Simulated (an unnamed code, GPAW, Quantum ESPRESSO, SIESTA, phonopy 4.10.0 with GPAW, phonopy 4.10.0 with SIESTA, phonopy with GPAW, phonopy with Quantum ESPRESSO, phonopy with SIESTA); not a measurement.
# RbSnH3 (Pm-3m): frozen phonons in the unit cell, part 2 of 3

Is this structure of RbSnH3 (Pm-3m) stable at the zone centre, and do the programs agree?

Quantum ESPRESSO 7.5; DFT PBEsol, plane waves, GBRV ultrasoft pseudopotentials (first level; the others are named where they enter).

So far, highest optical zone-centre mode (no LO-TO term) (cm⁻¹): step 5 (from forces to phonons, Quantum ESPRESSO PBEsol (own cell)) 587.

The structure was built from a prototype and need not be the compound's stable phase.

## 7. Force constants by phonopy, GPAW LDA

Level of this step: DFT LDA, scalar-relativistic, plane waves, GPAW PAW setups (phonopy 4.10.0 with GPAW).

File phonons.py:

```python
import numpy as np
import phonopy

ph = phonopy.load('phonopy_disp.yaml', produce_fc=False, is_nac=False)
f = np.load('forces.npy')
ph.forces = f - f.mean(axis=1, keepdims=True)
ph.produce_force_constants()
ph.symmetrize_force_constants()
ph.run_qpoints([[0, 0, 0]])
print('THz', np.round(ph.qpoints.frequencies[0], 3))
ph.set_irreps([0, 0, 0], degeneracy_tolerance=0.05)
ph.show_irreps()
```

Started as:

```console
$ python phonons.py
```

The program printed:

```text
THz [-35.058 -35.058 -35.058   0.      0.      0.      2.373   2.373   2.373
  17.131  17.131  17.131  17.52   17.52   17.52 ]

-------------------------------
  Irreducible representations
-------------------------------
q-point: [0. 0. 0.]
Point group: m-3m
Point group at q-point: m-3m

Original rotation matrices:

     1         2         3         4         5         6
 --------  --------  --------  --------  --------  --------
  1  0  0  -1  0  0   0 -1  0   0  1  0  -1  0  0   1  0  0
  0  1  0   0 -1  0   1  0  0  -1  0  0   0 -1  0   0  1  0
  0  0  1   0  0 -1   0  0  1   0  0 -1   0  0  1   0  0 -1

     7         8         9        10        11        12
 --------  --------  --------  --------  --------  --------
  0  1  0   0 -1  0   1  0  0  -1  0  0   0 -1  0   0  1  0
 -1  0  0   1  0  0   0 -1  0   0  1  0  -1  0  0   1  0  0
  0  0  1   0  0 -1   0  0 -1   0  0  1   0  0 -1   0  0  1

    13        14        15        16        17        18
 --------  --------  --------  --------  --------  --------
 -1  0  0   1  0  0   0  1  0   0 -1  0   0  0  1   0  0 -1
  0  1  0   0 -1  0   1  0  0  -1  0  0   1  0  0  -1  0  0
  0  0 -1   0  0  1   0  0 -1   0  0  1   0  1  0   0 -1  0

    19        20        21        22        23        24
 --------  --------  --------  --------  --------  --------
  0  0  1   0  0 -1   0  0  1   0  0 -1   0  0  1   0  0 -1
  0 -1  0   0  1  0  -1  0  0   1  0  0   0  1  0   0 -1  0
  1  0  0  -1  0  0   0 -1  0   0  1  0  -1  0  0   1  0  0

    25        26        27        28        29        30
 --------  --------  --------  --------  --------  --------
  0  0 -1   0  0  1   0  0 -1   0  0  1   0  0 -1   0  0  1
  1  0  0  -1  0  0   0 -1  0   0  1  0  -1  0  0   1  0  0
  0 -1  0   0  1  0  -1  0  0   1  0  0   0  1  0   0 -1  0

    31        32        33        34        35        36
 --------  --------  --------  --------  --------  --------
  0  0 -1   0  0  1   0  1  0   0 -1  0   1  0  0  -1  0  0
[...]
37        38        39        40        41        42
 --------  --------  --------  --------  --------  --------
[...]
43        44        45        46        47        48
 --------  --------  --------  --------  --------  --------
[...]
Transformation matrix:

 1.000  0.000  0.000
 0.000  1.000  0.000
 0.000  0.000  1.000

Rotation matrices after transformation matrix:

     E         i        C4        S4       C4^2       sgh
 --------  --------  --------  --------  --------  --------
[...]
C4        S4       C4^2       sgh       C2        sgd
 --------  --------  --------  --------  --------  --------
[...]
C4^2       sgh       C2        sgd       C3        S6
 --------  --------  --------  --------  --------  --------
[...]
C2        sgd       C3        S6        C4        S4
 --------  --------  --------  --------  --------  --------
[...]
C3        S6        C2        sgd       C3        S6
 --------  --------  --------  --------  --------  --------
[...]
C4        S4        C3        S6        C4        S4
 --------  --------  --------  --------  --------  --------
[...]
0  1  0   0 -1  0   0  0  1   0  0 -1   0  0  1   0  0 -1
  1  0  0  -1  0  0   1  0  0  -1  0  0   0 -1  0   0  1  0

    C3        S6        C2        sgd       C3        S6
 --------  --------  --------  --------  --------  --------
  0 -1  0   0  1  0  -1  0  0   1  0  0   0 -1  0   0  1  0
  0  0  1   0  0 -1   0  0  1   0  0 -1   0  0 -1   0  0  1
 -1  0  0   1  0  0   0  1  0   0 -1  0   1  0  0  -1  0  0

    C2        sgd       C3        S6        C4        S4
 --------  --------  --------  --------  --------  --------
 -1  0  0   1  0  0   0  1  0   0 -1  0   1  0  0  -1  0  0
  0  0 -1   0  0  1   0  0 -1   0  0  1   0  0 -1   0  0  1
  0 -1  0   0  1  0  -1  0  0   1  0  0   0  1  0   0 -1  0

Character table:

  1 ( -35.058): T1u
    ( 3,   0.0) ( 3, 180.0) ( 1,   0.0) ( 1, 180.0) ( 1, 180.0) ( 1,   0.0)
    ( 1,   0.0) ( 1, 180.0) ( 1, 180.0) ( 1,   0.0) ( 1, 180.0) ( 1,   0.0)
    ( 1, 180.0) ( 1,   0.0) ( 1, 180.0) ( 1,   0.0) ( 0,   0.0) ( 0,   0.0)
    ( 1, 180.0) ( 1,   0.0) ( 0,   0.0) ( 0,   0.0) ( 1,   0.0) ( 1, 180.0)
    ( 0,   0.0) ( 0,   0.0) ( 1, 180.0) ( 1,   0.0) ( 0,   0.0) ( 0,   0.0)
    ( 1,   0.0) ( 1, 180.0) ( 0,   0.0) ( 0,   0.0) ( 1,   0.0) ( 1, 180.0)
    ( 0,   0.0) ( 0,   0.0) ( 1, 180.0) ( 1,   0.0) ( 0,   0.0) ( 0,   0.0)
    ( 1, 180.0) ( 1,   0.0) ( 0,   0.0) ( 0,   0.0) ( 1,   0.0) ( 1, 180.0)

  4 (  -0.000): T1u
    ( 3,   0.0) ( 3, 180.0) ( 1,   0.0) ( 1, 180.0) ( 1, 180.0) ( 1,   0.0)
    ( 1,   0.0) ( 1, 180.0) ( 1, 180.0) ( 1,   0.0) ( 1, 180.0) ( 1,   0.0)
    ( 1, 180.0) ( 1,   0.0) ( 1, 180.0) ( 1,   0.0) ( 0,   0.0) ( 0,   0.0)
    ( 1, 180.0) ( 1,   0.0) ( 0,   0.0) ( 0,   0.0) ( 1,   0.0) ( 1, 180.0)
    ( 0,   0.0) ( 0,   0.0) ( 1, 180.0) ( 1,   0.0) ( 0,   0.0) ( 0,   0.0)
    ( 1,   0.0) ( 1, 180.0) ( 0,   0.0) ( 0,   0.0) ( 1,   0.0) ( 1, 180.0)
    ( 0,   0.0) ( 0,   0.0) ( 1, 180.0) ( 1,   0.0) ( 0,   0.0) ( 0,   0.0)
    ( 1, 180.0) ( 1,   0.0) ( 0,   0.0) ( 0,   0.0) ( 1,   0.0) ( 1, 180.0)

  7 (   2.373): T1u
[...]
10 (  17.131): T2u
[...]
13 (  17.520): T1u
    ( 3,   0.0) ( 3, 180.0) ( 1,   0.0) ( 1, 180.0) ( 1, 180.0) ( 1,   0.0)
    ( 1,   0.0) ( 1, 180.0) ( 1, 180.0) ( 1,   0.0) ( 1, 180.0) ( 1,   0.0)
    ( 1, 180.0) ( 1,   0.0) ( 1, 180.0) ( 1,   0.0) ( 0,   0.0) ( 0,   0.0)
    ( 1, 180.0) ( 1,   0.0) ( 0,   0.0) ( 0,   0.0) ( 1,   0.0) ( 1, 180.0)
    ( 0,   0.0) ( 0,   0.0) ( 1, 180.0) ( 1,   0.0) ( 0,   0.0) ( 0,   0.0)
    ( 1,   0.0) ( 1, 180.0) ( 0,   0.0) ( 0,   0.0) ( 1,   0.0) ( 1, 180.0)
    ( 0,   0.0) ( 0,   0.0) ( 1, 180.0) ( 1,   0.0) ( 0,   0.0) ( 0,   0.0)
    ( 1, 180.0) ( 1,   0.0) ( 0,   0.0) ( 0,   0.0) ( 1,   0.0) ( 1, 180.0)
```

Numbers from this step:

```yaml
highest_optical_zone_centre_mode_no_lo_to_term: 584.4 cm⁻¹
lowest_optical_zone_centre_mode: -1169 cm⁻¹
```

No LO-TO term; unit eigenvectors of the mass-weighted matrix. Modes at Γ, with each element's share of the kinetic energy (negative means imaginary):

```tsv
mode	frequency (cm⁻¹)	symmetry	Rb %	Sn %	H %
1	-1169.4	T1u	0	1	99
2	-1169.4	T1u	0	1	99
3	-1169.4	T1u	0	1	99
4	0.0	T1u	41	57	1
5	0.0	T1u	41	57	1
6	0.0	T1u	41	57	1
7	79.2	T1u	59	41	1
8	79.2	T1u	59	41	1
9	79.2	T1u	59	41	1
10	571.4	T2u	0	0	100
11	571.4	T2u	0	0	100
12	571.4	T2u	0	0	100
13	584.4	T1u	0	1	99
14	584.4	T1u	0	1	99
15	584.4	T1u	0	1	99
```

The highest optical mode goes from 587.3 cm⁻¹ in the first level to 584.4 cm⁻¹ in the same cell, which was relaxed with PBEsol and not with LDA.

## 8. Side by side: Quantum ESPRESSO PBEsol GBRV ultrasoft 40 (own cell) and GPAW LDA 650

Both runs label their modes, so like is set beside like.

Worked out from the results:

```yaml
root_mean_square_difference: 14.61 cm⁻¹
largest_difference: 28.79 cm⁻¹
```

Optical modes, paired by symmetry label. Frequencies side by side, by row:

```tsv
q (reciprocal lattice)	mode	Quantum ESPRESSO PBEsol GBRV ultrasoft 40 (own cell) (cm⁻¹)	GPAW LDA 650 (cm⁻¹)
0 0 0	1	-1141	-1169
0 0 0	2	-1141	-1169
0 0 0	3	-1141	-1169
0 0 0	7	82.8	79.15
0 0 0	8	82.8	79.15
0 0 0	9	82.8	79.15
0 0 0	10	573.2	571.4
0 0 0	11	573.2	571.4
0 0 0	12	573.2	571.4
0 0 0	13	587.3	584.4
0 0 0	14	587.3	584.4
0 0 0	15	587.3	584.4
```

The largest difference on the solved modes is 28.8 cm⁻¹, 2.5 % of the first level's largest frequency in size, on a mode that goes from 1141i to 1169i cm⁻¹.

## 9. The level's own cell, SIESTA PBEsol DZP

A level has its own equilibrium cell, which is sought here; levels that aren't relaxed below take the first one's cell. Strictly confined atomic orbitals (DZP) keep the basis small; forces then carry an error of the basis and a ripple from the real-space grid.

This step: DFT PBEsol, numerical atomic orbitals (DZP), PseudoDojo norm-conserving pseudopotentials converted to PSML (SIESTA 5.4.2).

File relax.py:

```python
import os
import numpy as np
from ase.io import read, write
from ase.units import Rydberg
from ase.calculators.siesta import Siesta
from ase.calculators.siesta.parameters import Species
from ase.constraints import FixSymmetry
from ase.optimize import BFGS
from ase.filters import FrechetCellFilter

def calculator(label):
    return Siesta(label='siesta', directory=label, command='mpirun -n 2 siesta < PREFIX.fdf > PREFIX.out', xc='PBEsol', basis_set='DZP',
                  energy_shift=0.02 * Rydberg, mesh_cutoff=800 * Rydberg, spin='non-polarized', pseudo_path=os.path.abspath('pseudo'), symlink_pseudos=True,
                  species=[Species(symbol=e, basis_set='DZP', pseudopotential=e + '.psml') for e in ['Rb', 'Sn', 'H']],
                  fdf_arguments={'kgrid.MonkhorstPack': ['8 0 0 0.0', '0 8 0 0.0', '0 0 8 0.0'], 'SCF.DM.Tolerance': 1e-6, 'MaxSCFIterations': 200, 'SCF.MustConverge': True,
                                 'ElectronicTemperature': '0.1 eV', 'SCF.Mixer.Weight': 0.2, 'SCF.Mixer.History': 8, 'Diag.ParallelOverK': True,
                                 'Grid.CellSampling': ['0.5 0.5 0.0', '0.5 0.0 0.5', '0.0 0.5 0.5']})

atoms = read('POSCAR')
atoms.set_constraint(FixSymmetry(atoms, symprec=1e-3))
atoms.calc = calculator('relax')
opt = BFGS(FrechetCellFilter(atoms), trajectory='relax.traj')
if not opt.run(fmax=0.002, steps=80):
    raise RuntimeError('relaxation not converged')
print('cell', atoms.cell.cellpar().round(4), 'volume per atom', round(atoms.get_volume() / len(atoms), 4))
```

File POSCAR:

```
Rb Sn H 
 1.0000000000000000
     4.3178167999999975    0.0000000000000000    0.0000000000000000
     0.0000000000000000    4.3178167999999975    0.0000000000000000
     0.0000000000000000    0.0000000000000000    4.3178167999999975
 Rb  Sn  H  
   1   1   3
Direct
  0.0000000000000000  0.0000000000000000  0.0000000000000000
  0.5000000000000000  0.5000000000000000  0.5000000000000000
  0.5000000000000000  0.5000000000000000  0.0000000000000000
  0.5000000000000000  0.0000000000000000  0.5000000000000000
  0.0000000000000000  0.5000000000000000  0.5000000000000000
```

Started as:

```console
$ python relax.py
```

The program printed:

```text
[clock times left out]
Step          Energy          fmax
BFGS:    0    -2919.057812        0.164200
BFGS:    1    -2919.058958        0.160429
BFGS:    2    -2919.075984        0.049883
BFGS:    3    -2919.077594        0.000660
cell [ 4.2506  4.2506  4.2506 90.     90.     90.    ] volume per atom 15.3594
```

The steps of the relaxation:

```tsv
step	energy less that of the first step (eV)	volume (Å³)
1	0.0000	80.50
2	-0.0011	80.39
3	-0.0182	75.71
4	-0.0198	76.80
```

```tsv
conventional cell, symmetrised	before	after	change
a (Å)	4.318	4.251	-1.6 %
b (Å)	4.318	4.251	-1.6 %
c (Å)	4.318	4.251	-1.6 %
volume (Å³/atom)	16.10	15.36	-4.6 %
```

Final coordinates:

```xyz
5
Lattice="4.2506 0.0000 0.0000 0.0000 4.2506 0.0000 0.0000 0.0000 4.2506" Properties=species:S:1:pos:R:3 pbc="T T T"
Rb    0.0000    0.0000    0.0000
Sn    2.1253    2.1253    2.1253
H     2.1253    2.1253    0.0000
H     2.1253    0.0000    2.1253
H     0.0000    2.1253    2.1253
```

Numbers from this step:

| Property | Result |
| --- | --- |
| volume per atom | 15.36 Å³ |

Its volume is 4.6 % below that of the first level, more than one functional should allow: the basis or the potentials of one of the two are at fault.

## 10. Displaced cells, SIESTA PBEsol DZP (own cell)

File forces.py:

```python
import os
import numpy as np
from ase.io import read, write
from ase.units import Rydberg
from ase.calculators.siesta import Siesta
from ase.calculators.siesta.parameters import Species
from glob import glob

def calculator(label):
    return Siesta(label='siesta', directory=label, command='mpirun -n 2 siesta < PREFIX.fdf > PREFIX.out', xc='PBEsol', basis_set='DZP',
                  energy_shift=0.02 * Rydberg, mesh_cutoff=800 * Rydberg, spin='non-polarized', pseudo_path=os.path.abspath('pseudo'), symlink_pseudos=True,
                  species=[Species(symbol=e, basis_set='DZP', pseudopotential=e + '.psml') for e in ['Rb', 'Sn', 'H']],
                  fdf_arguments={'kgrid.MonkhorstPack': ['8 0 0 0.0', '0 8 0 0.0', '0 0 8 0.0'], 'SCF.DM.Tolerance': 1e-6, 'MaxSCFIterations': 200, 'SCF.MustConverge': True,
                                 'ElectronicTemperature': '0.1 eV', 'SCF.Mixer.Weight': 0.2, 'SCF.Mixer.History': 8, 'Diag.ParallelOverK': True,
                                 'Grid.CellSampling': ['0.5 0.5 0.0', '0.5 0.0 0.5', '0.0 0.5 0.5']})

forces = []
for name in sorted(glob('POSCAR-*')):
    atoms = read(name, format='vasp')
    atoms.calc = calculator(name.replace('POSCAR', 'disp'))
    forces.append(atoms.get_forces())
    print(name, 'energy', round(atoms.get_potential_energy(), 6), 'eV  largest force', round(float(abs(forces[-1]).max()), 5), 'eV/A', flush=True)
np.save('forces.npy', np.array(forces))
```

File POSCAR:

```
Rb Sn H 
 1.0000000000000000
     4.2505779999999991    0.0000000000000000    0.0000000000000000
     0.0000000000000000    4.2505779999999991    0.0000000000000000
     0.0000000000000000    0.0000000000000000    4.2505779999999991
 Rb  Sn  H  
   1   1   3
Direct
  0.0000000000000000  0.0000000000000000  0.0000000000000000
  0.5000000000000000  0.5000000000000000  0.5000000000000000
  0.5000000000000000  0.5000000000000000  0.0000000000000000
  0.5000000000000000  0.0000000000000000  0.5000000000000000
  0.0000000000000000  0.5000000000000000  0.5000000000000000
```

File displace.py:

```python
import phonopy
from phonopy.interface.calculator import read_crystal_structure, write_supercells_with_displacements

cell, info = read_crystal_structure('POSCAR', interface_mode='vasp')
ph = phonopy.Phonopy(cell, supercell_matrix=[1, 1, 1], primitive_matrix='P')
ph.generate_displacements(distance=0.01)
write_supercells_with_displacements('vasp', ph.supercell, ph.supercells_with_displacements)
ph.save('phonopy_disp.yaml')
print(len(ph.supercells_with_displacements), 'displaced supercells of', len(ph.supercell), 'atoms')
```

Started as:

```console
$ python displace.py
$ python forces.py
```

The program printed:

```text
POSCAR-001 energy -2919.039184 eV  largest force 0.01702 eV/A
POSCAR-002 energy -2919.039299 eV  largest force 0.03875 eV/A
POSCAR-003 energy -2919.039373 eV  largest force 0.03371 eV/A
```

Hardware: 2 MPI ranks.

Worked out from the results:

| Property | Result |
| --- | --- |
| net force left over, by displaced cell | 1.00e-5, 1.30e-4, 9.10e-4 eV/Å |

The largest force components lie between 0.017 and 0.039 eV/Å.

## 11. From forces to phonons, SIESTA PBEsol DZP (own cell)

phonons.py is that of step 7.

Started as:

```console
$ python phonons.py
```

The program printed:

```text
THz [-34.266 -34.266 -34.266  -0.      0.      0.      2.637   2.637   2.637
  18.103  18.103  18.103  18.418  18.418  18.418]

-------------------------------
  Irreducible representations
-------------------------------
q-point: [0. 0. 0.]
Point group: m-3m
Point group at q-point: m-3m

Original rotation matrices:

     1         2         3         4         5         6
 --------  --------  --------  --------  --------  --------
  1  0  0  -1  0  0   0 -1  0   0  1  0  -1  0  0   1  0  0
  0  1  0   0 -1  0   1  0  0  -1  0  0   0 -1  0   0  1  0
  0  0  1   0  0 -1   0  0  1   0  0 -1   0  0  1   0  0 -1

     7         8         9        10        11        12
 --------  --------  --------  --------  --------  --------
[...]
13        14        15        16        17        18
 --------  --------  --------  --------  --------  --------
[...]
37        38        39        40        41        42
[...]
43        44        45        46        47        48
[...]
Transformation matrix:

 1.000  0.000  0.000
[...]
C2        sgd       C3        S6        C4        S4
[...]
C3        S6        C2        sgd       C3        S6
[...]
C4        S4        C3        S6        C4        S4
[...]
C3        S6        C2        sgd       C3        S6
 --------  --------  --------  --------  --------  --------
[...]
C2        sgd       C3        S6        C4        S4
 --------  --------  --------  --------  --------  --------
[...]
0  0 -1   0  0  1   0  0 -1   0  0  1   0  0 -1   0  0  1
  0 -1  0   0  1  0  -1  0  0   1  0  0   0  1  0   0 -1  0

Character table:

  1 ( -34.266): T1u
    ( 3,   0.0) ( 3, 180.0) ( 1,   0.0) ( 1, 180.0) ( 1, 180.0) ( 1,   0.0)
    ( 1,   0.0) ( 1, 180.0) ( 1, 180.0) ( 1,   0.0) ( 1, 180.0) ( 1,   0.0)
    ( 1, 180.0) ( 1,   0.0) ( 1, 180.0) ( 1,   0.0) ( 0,   0.0) ( 0,   0.0)
[...]
4 (  -0.000): T1u
[...]
7 (   2.637): T1u
[...]
10 (  18.103): T2u
[...]
13 (  18.418): T1u
[...]
( 0,   0.0) ( 0,   0.0) ( 1, 180.0) ( 1,   0.0) ( 0,   0.0) ( 0,   0.0)
    ( 1, 180.0) ( 1,   0.0) ( 0,   0.0) ( 0,   0.0) ( 1,   0.0) ( 1, 180.0)
```

Worked out from the results:

```
highest optical zone-centre mode (no LO-TO term) : 614.4 cm⁻¹
lowest optical zone-centre mode                  : -1143 cm⁻¹
```

No LO-TO term; unit eigenvectors of the mass-weighted matrix. The modes at Γ (shares of kinetic energy by element, %) (negative means imaginary):

```tsv
mode	frequency (cm⁻¹)	symmetry	Rb %	Sn %	H %
1	-1143.0	T1u	0	1	99
2	-1143.0	T1u	0	1	99
3	-1143.0	T1u	0	1	99
4	0.0	T1u	41	57	1
5	0.0	T1u	41	57	1
6	0.0	T1u	41	57	1
7	88.0	T1u	59	41	0
8	88.0	T1u	59	41	0
9	88.0	T1u	59	41	0
10	603.9	T2u	0	0	100
11	603.9	T2u	0	0	100
12	603.9	T2u	0	0	100
13	614.4	T1u	0	1	99
14	614.4	T1u	0	1	99
15	614.4	T1u	0	1	99
```

The highest optical mode goes from 587 cm⁻¹ in the first level to 614 cm⁻¹, in a cell 4.6 % smaller, which alone would push it that way.

## 12. The two compared: Quantum ESPRESSO PBEsol GBRV ultrasoft 40 (own cell) and SIESTA PBEsol DZP (own cell)

Numbers from this step:

```yaml
root_mean_square_difference: 20.64 cm⁻¹
largest_difference: 30.63 cm⁻¹
```

Optical modes, paired by symmetry label. Frequencies side by side, by row:

```tsv
q (reciprocal lattice)	mode	Quantum ESPRESSO PBEsol GBRV ultrasoft 40 (own cell) (cm⁻¹)	SIESTA PBEsol DZP (own cell) (cm⁻¹)
0 0 0	1	-1141	-1143
0 0 0	2	-1141	-1143
0 0 0	3	-1141	-1143
0 0 0	7	82.8	87.98
0 0 0	8	82.8	87.98
0 0 0	9	82.8	87.98
0 0 0	10	573.2	603.9
0 0 0	11	573.2	603.9
0 0 0	12	573.2	603.9
0 0 0	13	587.3	614.4
0 0 0	14	587.3	614.4
0 0 0	15	587.3	614.4
```

The largest difference on the solved modes is 30.6 cm⁻¹, 2.7 % of the first level's largest frequency in size, on a mode that goes from 573 to 604 cm⁻¹.

(Part 2 of 3 ends here.)

[Host names and launcher messages were left out of these logs when they were recorded.]

[Logs are printed without paths, hosts, clocks, repeated set-up lines and the standing remarks that a program may print on its own settings, such as how far it seeks lower states.]

[Hosts, paths, dates, database ids (printed as entryN), source tags and the programs' standing remarks are cut or masked in the printed files.]
